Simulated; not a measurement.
**SnGeH2 (chair-type functionalised monolayer): band gap by G0W0 on PBE**

Aim: the quasiparticle gap of SnGeH2 (chair-type functionalised monolayer), starting from PBE.

Main program and level: unnamed code; PBE, then G0W0 on it, plane waves, PAW.

### Step 1. Set-up

The cell holds 4 atoms: 1 Ge, 1 Sn and 2 H. Cell: a = 4.222 Å, b = 4.222 Å, c = 35.300 Å, α = 90.0°, β = 90.0°, γ = 120.0°. Vacuum lies along c.

The start is a generated structure, not a measured one. The Coulomb interaction is cut off across the vacuum.

### Step 2. Relaxation

The structure is relaxed first.

This step: DFT, PBE, plane waves, PAW; PAW set soft_1.

The input, input.yaml:

```yaml
crystal:
  lattice:
    - [4.2221215, 0.0, 0.0]
    - [-2.11106075, 3.6564644769, 0.0]
    - [0.0, 0.0, 35.3]
  atoms:
    - { symbol: Ge, position: [0.3333333333, 0.6666666667, 0.5148347497] }
    - { symbol: Sn, position: [0.6666666667, 0.3333333333, 0.4904202078] }
    - { symbol: H, position: [0.3333333333, 0.6666666667, 0.5571265344] }
    - { symbol: H, position: [0.6666666667, 0.3333333333, 0.4428734656] }
  periodic: [true, true, false]
kpoints:
  mp_grid: { grid: [6, 6, 1] }
hamiltonian:
  xc: pbe
  pseudopotentials: { kind: paw, paw: { folder: soft_1 } }
scf:
  occupations: { method: fermi_dirac, width: 0.02 }
relax:
  f_tol: 0.01
  max_steps: 100
  cell: {}
```

Started as:

```
> dft run input.yaml --threads 8 --pin off --max-ram 17510MiB --backend cpu --events-out ev --progress --plain --runs-dir out
```

Numbers of over 12 decimals in the logs are rounded to 6 here.

Log:

```text
Engine: dft, x86_64-unknown-linux-gnu
Pseudopotentials: kind: paw
Pseudopotential: Ge, paw, valence charge 14, recommended cutoff 420 eV (normal), soft_1/Ge.paw
Pseudopotential: Sn, paw, valence charge 14, recommended cutoff 420 eV (normal), soft_1/Sn.paw
Pseudopotential: H, paw, valence charge 1, recommended cutoff 420 eV (normal), soft_1/H.paw
Functional definition: PBE
  parameter kappa = 0.804
  parameter beta = 0.066725
  exchange = pbe_x(kappa = kappa, mu = beta*pi^2/3)
  correlation = pbe_c(beta = beta)
Crystal: 4 atoms, lattice volume = 544.963 Å³
Basis set: ecut = 420 eV, 10611 PW (Γ), exchange–correlation on 60×60×480 points (8 copies of the dense FFT grid, shifted against one another)
Bands: 19, of which v1, the nominal top of the filled ones, is band 15 counted from 1 (14 counted from 0)
Symmetry: 6 space group operations
Space group: P3m1 (ITA 156), of the structure as read, at distance tolerance 8.2e-5 Å
k-points: 7 of 36 (time reversal used)
Non-local potential: Ge, projectors of the file, l = 0: 2, l = 1: 2, l = 2: 3, l = 3: 1
Non-local potential: Sn, projectors of the file, l = 0: 2, l = 1: 2, l = 2: 2, l = 3: 1
Non-local potential: H, projectors of the file, l = 0: 2, l = 1: 1
PAW form: soft (Blöchl's): semilocal exchange-correlation on the pseudo side does not see the compensation charge
PAW one-centre angular grid: Ge, 590 points (default); XC on 64 Gauss nodes
PAW one-centre angular grid: Sn, 590 points (default); XC on 64 Gauss nodes
PAW one-centre angular grid: H, 110 points (default); XC on 64 Gauss nodes
Initial density: superposition of atomic densities (neutral atoms: chi_scale 0, normalization atom)
Initial wavefunctions: pseudopotential atomic-orbital guess
Functional: x = pbe(κ = 0.804, μ = 0.219515), c = pbe(β = 0.066725)
SCF iter   1: F=—  HF=-10350.842745 eV  |F-HF|=—  |Δ(HF+E_count)|=         —  Δρ=2.01e-2  dr2=2.10e0  ethr=3.10e-3  ⟨swp⟩=12.0  Hψ=1004  notcnv=0
preconditioner: auto → Resta (q_TF=auto, 1.683 Å⁻¹)  ε∞=1.3  [insulator: Δε(μ)=1.256 eV  Ē_g=9.143 eV  σ=0.020 eV  W_gap=1.00  n_scr=18 (ndim 8)  ℏωp=5.0 eV  f_vac=0.809  D(μ)=0.00/eV (n_scr^D=0)  ε∞_Penn≈1.3  vacuum switching on, ρ_ref=6.1e-3 e/Å³]
SCF iter   2: F=—  HF=-10350.293795 eV  |F-HF|=—  |Δ(HF+E_count)|=   5.49e-1  Δρ=7.66e-3  dr2=3.46e-1  ethr=3.10e-3  ⟨swp⟩=3.7  Hψ=286  notcnv=0
SCF iter   3: F=—  HF=-10350.273280 eV  |F-HF|=—  |Δ(HF+E_count)|=   2.05e-2  Δρ=3.16e-3  dr2=3.69e-1  ethr=1.15e-3  ⟨swp⟩=5.4  Hψ=460  notcnv=0
SCF iter   4: F=—  HF=-10350.205245 eV  |F-HF|=—  |Δ(HF+E_count)|=   6.80e-2  Δρ=1.03e-3  dr2=8.63e-3  ethr=1.15e-3  ⟨swp⟩=4.1  Hψ=316  notcnv=0
SCF iter   5: F=—  HF=-10350.205739 eV  |F-HF|=—  |Δ(HF+E_count)|=   4.94e-4  Δρ=4.31e-4  dr2=6.99e-4  ethr=2.88e-5  ⟨swp⟩=5.0  Hψ=307  notcnv=0
SCF iter   6: F=—  HF=-10350.205854 eV  |F-HF|=—  |Δ(HF+E_count)|=   1.15e-4  Δρ=1.52e-4  dr2=5.83e-5  ethr=2.33e-6  ⟨swp⟩=2.4  Hψ=275  notcnv=0
SCF iter   7: F=—  HF=-10350.205849 eV  |F-HF|=—  |Δ(HF+E_count)|=   4.48e-6  Δρ=2.70e-5  dr2=6.84e-6  ethr=1.94e-7  ⟨swp⟩=2.4  Hψ=249  notcnv=0
SCF iter   8: F=—  HF=-10350.205848 eV  |F-HF|=—  |Δ(HF+E_count)|=   8.20e-7  Δρ=7.92e-6  dr2=3.85e-7  ethr=2.28e-8  ⟨swp⟩=2.4  Hψ=241  notcnv=0
SCF iter   9: F=-10350.205848 eV  HF=-10350.205848 eV  |F-HF|=3.38e-8  |Δ(HF+E_count)|=   3.74e-9  Δρ=1.67e-6  dr2=1.41e-8  ethr=3.33e-10  ⟨swp⟩=7.3  Hψ=646  notcnv=0
SCF 1 converged in 9 iterations: F = -10350.205848 eV  dr2 = 1.41e-8
  greatest PAW one-centre occupation: 0.998 electrons in one spin orbital (limit 2), on the Ge atom at site 0 (counted from 0), in its partial waves of l = 2
relax step   1: F+E_penalty+E_count = -10350.20584842 eV  Δ(F+E_penalty+E_count) = +0.000e0 eV  max|allowed force component| = 9.270e-1 eV/Å  Δτ_max = 0.0000 Å  P = +2.139 N/m  Ω = 544.963 Å³  fix = [c, alpha, beta]  reactions: c +0.000 N/m  (9 SCF iters, dr2 threshold 1.00e-7 eV, accepted)
[...]
relax step   2: F+E_penalty+E_count = -10350.31126829 eV  Δ(F+E_penalty+E_count) = -1.054e-1 eV  max|allowed force component| = 3.055e-1 eV/Å  Δτ_max = 0.0358 Å  P = +0.910 N/m  Ω = 570.701 Å³  energy of the carried Pulay correction = -1.254e-3 eV  fix = [c, alpha, beta]  reactions: c +0.000 N/m  (7 SCF iters, dr2 threshold 4.00e-7 eV, accepted)
[...]
relax step   3: F+E_penalty+E_count = -10350.32760261 eV  Δ(F+E_penalty+E_count) = -1.633e-2 eV  max|allowed force component| = 1.619e-1 eV/Å  Δτ_max = 0.0160 Å  P = -0.045 N/m  Ω = 588.861 Å³  energy of the carried Pulay correction = -2.104e-3 eV  fix = [c, alpha, beta]  reactions: c -0.000 N/m  (6 SCF iters, dr2 threshold 4.00e-7 eV, accepted)
[...]
relax step   4: F+E_penalty+E_count = -10350.31448283 eV  Δ(F+E_penalty+E_count) = +1.312e-2 eV  max|allowed force component| = 3.958e-1 eV/Å  Δτ_max = 0.0586 Å  P = +0.029 N/m  Ω = 598.417 Å³  energy of the carried Pulay correction = -2.541e-3 eV  fix = [c, alpha, beta]  (6 SCF iters, dr2 threshold 4.00e-7 eV, rejected (line search))
[...]
relax step   5: F+E_penalty+E_count = -10350.32958722 eV  Δ(F+E_penalty+E_count) = -1.985e-3 eV  max|allowed force component| = 6.153e-3 eV/Å  Δτ_max = 0.0168 Å  P = -0.002 N/m  Ω = 591.062 Å³  energy of the carried Pulay correction = -2.205e-3 eV  fix = [c, alpha, beta]  reactions: c -0.000 N/m  (10 SCF iters, accepted)
[...]
relax step   6: F+E_penalty+E_count = -10350.33234555 eV  Δ(F+E_penalty+E_count) = -2.758e-3 eV  max|allowed force component| = 7.979e-3 eV/Å  Δτ_max = 0.0000 Å  P = +0.013 N/m  Ω = 591.062 Å³  fix = [c, alpha, beta]  reactions: c +0.000 N/m  stress off target by 1.34e-2 N/m on what of the cell is left free  SCF on the basis re-selected at this cell (its energy is not comparable with the rows above)  (8 SCF iters)
basis re-selected at this cell: Δ(F+E_penalty+E_count) = -2.758e-3 eV, ΔP = +0.016 N/m vs the last step (what re-selecting the basis moved, of the pressure what is left beyond the Pulay correction that the steps carried, after the strain that the cell walked since its last selection, with what the two solves' SCF thresholds leave and, on support functions, any second-order correction that the steps lacked; it is no m [...]
SCF converged after 8 iterations
Free energy (F): -10350.332346 eV
Harris-Foulkes:  -10350.332346 eV  (|F-HF|=1.04e-10)
Internal energy: -10350.332346 eV  (E = F + TS)
E sigma→0 (E₀):  -10350.332346 eV
Entropy (-TS):   -0.000000 eV (-0.000 meV/atom)
Fermi energy:    -4.655955 eV
--- Per-component energies (eV) ---
  E_band       = -640.183188
  E_kinetic    = 285.536689
  E_local      = -42154.657576  (includes V_loc(G=0)·N_el)
  E_nonlocal   = 364.178922
  E_hartree    = 20824.837933
  E_xc         = -213.242012
  E_vxc        = -165.607841  (∫ρ·V_xc dr)
  E_paw        = -6385.595661  (= ΣΔE_a)
  E_vpaw       = -619.307962  (= ΣTr[D̂ρ^β])
  E_aug_tail   = -0.001518  (compensation charges beyond the density's cutoff)
  E_ewald      = 16928.610878
  E_smearing   = -0.000000  (= −TS)
  E_closure    = -0.000000  (closes the sum)
  Σ components = -10350.332346   (vs F -10350.332346, Δ=0.00e0)
--- Forces (eV/Å), atoms counted from 1 ---
  atom   1  Ge     0.00000000    -0.00000000     0.00797927
  atom   2  Sn     0.00000000     0.00000000    -0.00551301
  atom   3  H      0.00000000     0.00000000    -0.00325550
  atom   4  H     -0.00000000     0.00000000     0.00079080
  max |Σ_I F_I| component: 1.56e-6 eV/Å
--- 2D stress c σ (N/m, compression-positive) ---
        0.013444       0.000000       0.000000
        0.000000       0.013444      -0.000000
        0.000000      -0.000000       0.000000
  P = ½ c Tr σ = 0.0134 N/m
--- Relaxed structure (5 steps of the walk, 4 accepted, 1 SCFs on fresh bases) ---
  F+E_penalty+E_count = -10350.33234555 eV   max|allowed force component| = 7.979e-3 eV/Å   (the final SCF, on the basis selected at the relaxed cell)
  cell:  # Å, volume = 591.0615 Å³
    - [4.397073, 1.2949016079676499e-17, 0]
    - [-2.198537, 3.807977, 0]
    - [0, 0, 35.3]
  atoms:
    - { symbol: Ge, position: [0.333333, 0.666667, 0.513606] }
    - { symbol: Sn, position: [0.666667, 0.333333, 0.491594] }
    - { symbol: H, position: [0.333333, 0.666667, 0.557631] }
    - { symbol: H, position: [0.666667, 0.333333, 0.442423] }
```

The job ended after 5.2 s (8 threads of INTEL XEON PLATINUM 8581C at 2.10GHz (Emerald Rapids), shared host; peak memory 0.94 GiB; 33 s of CPU time).

Step by step:

| step | energy less that of the first step (eV) | largest force component (eV/Å) | volume (Å³) |
| --- | --- | --- | --- |
| 1 | 0.0000 | 0.9270 | 544.96 |
| 2 | -0.1054 | 0.3055 | 570.70 |
| 3 | -0.1218 | 0.1619 | 588.86 |
| 4 | -0.1086 | 0.3958 | 598.42 |
| 5 | -0.1237 | 0.0062 | 591.06 |
| 6* | -0.1265 | 0.0080 | 591.06 |

Relaxation steps marked * repeat the geometry before them on a plane-wave basis chosen anew for their cell, so energy and pressure can jump there. Relaxation step 4 was tried and not accepted.

Forces are held to the 6 operations that the run works with; a distortion that breaks them can't arise in this run.

| cell as run | before | after | change |
| --- | --- | --- | --- |
| a (Å) | 4.222 | 4.397 | +4.1 % |
| b (Å) | 4.222 | 4.397 | +4.1 % |

The atoms that moved most (Å, along periodic axes as changes of fractional coordinates times the final cell, across vacuum about the mean position):

| atom | dx | dy | dz | length |
| --- | --- | --- | --- | --- |
| Ge1 | 0.000 | 0.000 | -0.043 | 0.043 |
| Sn2 | 0.000 | 0.000 | 0.041 | 0.041 |
| H3 | 0.000 | 0.000 | 0.018 | 0.018 |
| H4 | 0.000 | 0.000 | -0.016 | 0.016 |

The relaxed structure:

```xyz
4
Lattice="4.3971 0.0000 0.0000 -2.1985 3.8080 0.0000 0.0000 0.0000 35.3000" Properties=species:S:1:pos:R:3
Ge    0.0000    2.5387   18.1303
Sn    2.1985    1.2693   17.3533
H     0.0000    2.5387   19.6844
H     2.1985    1.2693   15.6175
```

### Step 3. The PBE band structure

Levels along a band path and on the mesh show where this functional puts the band edges.

The cell differs from the one that the last finished run ended in (c 35.300 → 31.300 Å).

The input, input.yaml:

```yaml
crystal:
  lattice:
    - [4.397073052, 0.0, 0.0]
    - [-2.198536526, 3.8079769653, 0.0]
    - [0.0, 0.0, 31.3]
  atoms:
    - { symbol: Ge, position: [0.3333333333, 0.6666666667, 0.5153142298] }
    - { symbol: Sn, position: [0.6666666667, 0.3333333333, 0.4904890664] }
    - { symbol: H, position: [0.3333333333, 0.6666666667, 0.5649653993] }
    - { symbol: H, position: [0.6666666667, 0.3333333333, 0.4350346007] }
  periodic: [true, true, false]
kpoints:
  mp_grid: { grid: [6, 6, 1] }
  band_path:
    path:
      - [0, 0, 0]
      - [0.5, 0, 0]
      - [0.3333333333333, 0.3333333333333, 0]
      - [0, 0, 0]
    npoints: 10
hamiltonian:
  xc: pbe
  pseudopotentials: { kind: paw, paw: { folder: soft_1 } }
scf:
  occupations: { method: fermi_dirac, width: 0.02 }
  n_extra_bands: 5
output:
  eigenvalues: true
  forces: true
  stress: true
  write_density: true
  write_potential: true
  elf: true
  volumetric_format: npy
```

Log:

```text
[...]
Crystal: 4 atoms, lattice volume = 524.086 Å³
Basis set: ecut = 420 eV, 10383 PW (Γ), exchange–correlation on 60×60×432 points (8 copies of the dense FFT grid, shifted against one another)
Bands: 20, of which v1, the nominal top of the filled ones, is band 15 counted from 1 (14 counted from 0)
Symmetry: 6 space group operations
[...]
k-points: 7 of 36 (time reversal used)
[...]
SCF iter   1: F=—  HF=-10350.926504 eV  |F-HF|=—  |Δ(HF+E_count)|=         —  Δρ=1.97e-2  dr2=1.99e0  ethr=3.10e-3  ⟨swp⟩=11.4  Hψ=1065  notcnv=0
[...]
SCF iter   9: F=-10350.332370 eV  HF=-10350.332370 eV  |F-HF|=2.94e-8  |Δ(HF+E_count)|=   1.91e-8  Δρ=1.70e-6  dr2=1.39e-8  ethr=3.33e-10  ⟨swp⟩=24.1  Hψ=1393  notcnv=0
SCF 1 converged in 9 iterations: F = -10350.332370 eV  dr2 = 1.39e-8
[...]
NSCF: frozen V_eff on 31 k-points
WARN: The output density's exchange-correlation potential varies sharply where the density is thin. Do not read a vacuum level from v_tot or v_xc, or from such a field of the output density. On a cell that repeats whose density bears no net charge and no dipole along the vacuum's axis use v_es (v_loc + v_h of the components); under efield.dipole_correction with no amplitude use v_es + v_field, which holds any externa [...]
SCF converged after 9 iterations
Free energy (F): -10350.332370 eV
[...]
Internal energy: -10350.332370 eV  (E = F + TS)
E sigma→0 (E₀):  -10350.332370 eV
Entropy (-TS):   -0.000000 eV (-0.000 meV/atom)
Fermi energy:    -4.655924 eV
[...]
--- Forces (eV/Å), atoms counted from 1 ---
  atom   1  Ge     0.00000000    -0.00000000     0.00798198
  atom   2  Sn    -0.00000000     0.00000000    -0.00554192
  atom   3  H      0.00000000     0.00000000    -0.00325879
  atom   4  H     -0.00000000     0.00000000     0.00082814
  max |Σ_I F_I| component: 9.39e-6 eV/Å
--- 2D stress c σ (N/m, compression-positive) ---
        0.013550       0.000000       0.000000
        0.000000       0.013550       0.000000
        0.000000       0.000000       0.000000
  P = ½ c Tr σ = 0.0136 N/m
--- Band table (eV; the first three rows and the last of 7) ---
  k-point 0: bands = [... 11 lower, -10.6570, -7.2343, -4.9673, -4.9673, -4.3584, -1.2110 (-1.2110°), -1.1677, -1.1677, ... 1 higher]
  k-point 1: bands = [... 11 lower, -10.7338, -7.2884, -6.7607, -5.4100, -2.9577, -1.2369 (-1.2369°), -0.9751 (-0.9751°), -0.3683, ... 1 higher]
  k-point 2: bands = [... 11 lower, -11.2481, -8.0153, -7.3667, -6.0367, -3.1019, -1.0079, -0.5996 (-0.5996°), 0.4550, ... 1 higher]
  k-point 6: bands = [... 11 lower, -12.1599, -7.9204, -7.7019, -7.5603, -0.7769, -0.7682, -0.7657, 0.7167, ... 1 higher]
  ° read free of the cell's end (the report's vacuum.weakly_bound_levels)
```

Wall time 2.3 s (8 threads); peak memory 0.96 GiB.

The column dr2 measures how far the density is from self-consistency, as an energy; F and HF (Harris–Foulkes) agree once it is small.

Numbers from this step:

```yaml
filled_bands: 15
gap: 0.6089 eV
valence_top_at: Γ
conduction_bottom_at: Γ
least_direct_gap: 0.6089 eV
cell_height: 31.30 Å
thickness_between_outer_atoms: 4.067 Å
ionisation_potential_top_face: 4.874 eV
electron_affinity_top_face: 4.265 eV
```

Over mesh and path the gap is 0.609 eV, direct, at k = Γ. The program's warnings for this run: xc potential rough in thin density.

The electronic bands at the labelled points (eV, zero at the top of the highest nominally filled band):

| point | band 12 | band 13 | band 14 | band 15 | band 16 | band 17 | band 18 | band 19 |
| --- | --- | --- | --- | --- | --- | --- | --- | --- |
| Γ | -5.69 | -2.27 | 0.00 | 0.00 | 0.61 | 3.76 | 3.80 | 3.80 |
| halfway | -5.94 | -2.63 | -2.29 | -0.78 | 2.01 | 4.00 | 4.26 | 5.17 |
| M | -6.91 | -3.26 | -2.52 | -1.32 | 1.75 | 3.68 | 4.42 | 6.07 |
| halfway | -7.00 | -3.15 | -2.57 | -2.09 | 3.12 | 3.83 | 4.56 | 4.98 |
| K | -7.19 | -2.95 | -2.73 | -2.59 | 4.19 | 4.20 | 4.20 | 5.68 |
| halfway | -6.07 | -2.73 | -2.38 | -1.34 | 3.13 | 3.58 | 4.16 | 4.96 |
| Γ | -5.69 | -2.27 | 0.00 | 0.00 | 0.61 | 3.76 | 3.80 | 3.80 |

The electronic bands as a text plot (rows in eV, shown from -8.0 to 4.4 only):

```
    4.1 |+  ++++++++++++            +++++++++++++++++++++++++++++
    3.6 |+++++++++      ++++++++++++++         ++++++++++++++++++
    3.1 |                          +                ++
    2.6 |                       +++                   +++
    2.1 |     ++++++++++      ++                         ++
    1.6 |   ++          ++++++                             ++
    1.0 | ++                                                 +++
    0.5 |+                                                      +
    0.0 |*****                                               ****
   -0.5 | **  ****                                       *******
   -1.0 |   **    ********                            ***  **
   -1.5 |     **          ********                ****
   -2.1 |***********              ***          ***    ***********
   -2.6 |       *******************************************
   -3.1 |           ********************************
   -3.6 |
   -4.1 |
   -4.6 |
   -5.2 |
   -5.7 |*********                                    ***********
   -6.2 |         ******                          ****
   -6.7 |               ***********          *****
   -7.2 |                          **********
   -7.7 |
         Γ                   M           K                      Γ
```

Electrostatic potential energy in the ca plane at fractional y = 0.333, with atoms of Sn and H within 0.2 Å of it. With pseudopotentials it is smooth inside the atoms' cores, unlike the true potential.

Ten even steps from '0' (-25 eV) to '9' (0 eV), each cell a mean:
```
99999999999999999999998655688999999999999999
99999999999999999999986100168999999999999999
99999999999999999996462033027899999999999999
99999999999999999981031299206899999999999999
99999999999999999983151177116899999999999999
99999999999999999998874000047999999999999999
99999999999999999999987522578999999999999999
99999999999999999999998877788999999999999999
99999999999999999999999988888999999999999999
99999999999999999999999988778899999999999999
99999999999999999999999988878999999999999999
99999999999999999999999888888999999999999999
```
Columns run along c (16.0 Å, from fractional 0.21 to 0.72 of the cell; values clipped at the 3rd and 97th percentile), rows up along a (4.4 Å). Atoms in or near the plane, at fractional coordinates: Sn at (0.49, 0.67), H at (0.44, 0.67).

ELF in the ca plane at fractional y = 0.333, with atoms of Sn and H within 0.2 Å of it. It is the smooth field of the valence electrons, not physical close to the nuclei.

Ten even steps from '0' (0.00 × 1e-1) to '9' (9.99 × 1e-1), each cell a mean:
```
00000000000000025787632334554200000000000000
00000000000001379999973222344200000000000000
00000000000002699999983100133210000000000000
00000000000004799999993000033310000000000000
00000000000003799999983100133310000000000000
00000000000002589999983211234200000000000000
00000000000000157899853233454200000000000000
00000000000000002344322345654211110000000000
00000000000000000000001245543222332100000000
00000000000000000000000235543223543100000000
00000000000000000000000245543223443100000000
00000000000000000111111345653211211000000000
```
Columns run along c (16.0 Å, from fractional 0.21 to 0.72 of the cell), rows up along a (4.4 Å). Atoms in or near the plane, at fractional coordinates: Sn at (0.49, 0.67), H at (0.44, 0.67).

(Continued in part 2 of 2.)

[Paths, hosts, dates, memory and timing lines, banners, echoed tables and standing remarks are left out of the program output.]

[Logs are printed without paths, hosts, clocks, repeated set-up lines and the standing remarks that a program may print on its own settings, such as how far it seeks lower states.]

[Runs of the session that timed out or met a known fault of the program may be left out.]

[Cells called generated may have been cut or substituted from an entry of the Crystallography Open Database or the Materials Project.]

[Hosts, paths, dates, database ids (printed as entryN), source tags and the programs' standing remarks are cut or masked in the printed files.]
